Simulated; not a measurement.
# Calculated records

```xyz
7
Lattice="3.702 0.000 0.000 -1.851 3.206 0.000 0.000 0.000 28.125" Properties=species:S:1:pos:R:3 subject="Stack of 1T-PtSSe under Ga2Se2, shifted by a third of the diagonal in a perpendicular field" method="plane-wave DFT, PBE-D3(BJ), built-in PAW (and 1 further level or step)" program="unnamed code" settings_of_one_run="cutoff 420 eV, 12×12×1 k-mesh, smearing width 0.02585 eV, 2 layers, stack of 1T-PtSSe under Ga2Se2, shifted by a third of the diagonal, PAW set soft 2" cost="4 runs, 11 min in all on 4 threads of Intel Xeon at 2.50GHz (Skylake/Cascade Lake), shared host (the runs of this entry)" notes="The program’s warnings: xc potential rough in thin density. Semilocal functionals give gaps that are too small, and excitons are not included. Spin-orbit coupling is left out, which matters for the bands of elements this heavy." gap_without_field="0.945 eV" ionisation_energy_upper_face="5.38 eV" electron_affinity_upper_face="4.43 eV" step_between_the_vacuum_levels="0.343 eV" equivalent_conductor_thickness_atoms_held="11.6 Å"
Se    1.851    1.069    9.000
Pt    0.000    0.000   10.308
S     0.000    2.137   11.475
Se    1.851    1.069   14.265
Ga    0.000    2.137   15.471
Ga    0.000    2.137   17.913
Se    1.851    1.069   19.125
```

[Logs are printed without paths, hosts, clocks, repeated set-up lines and the standing remarks that a program may print on its own settings, such as how far it seeks lower states.]

[Hosts, paths, dates, database ids (printed as entryN), source tags and the programs' standing remarks are cut or masked in the printed files.]

[Maps of the electrostatic potential energy from the program leave out the sawtooth potential of an applied field or a dipole correction, so their vacuum need not be flat; planar profiles and work functions include it.]
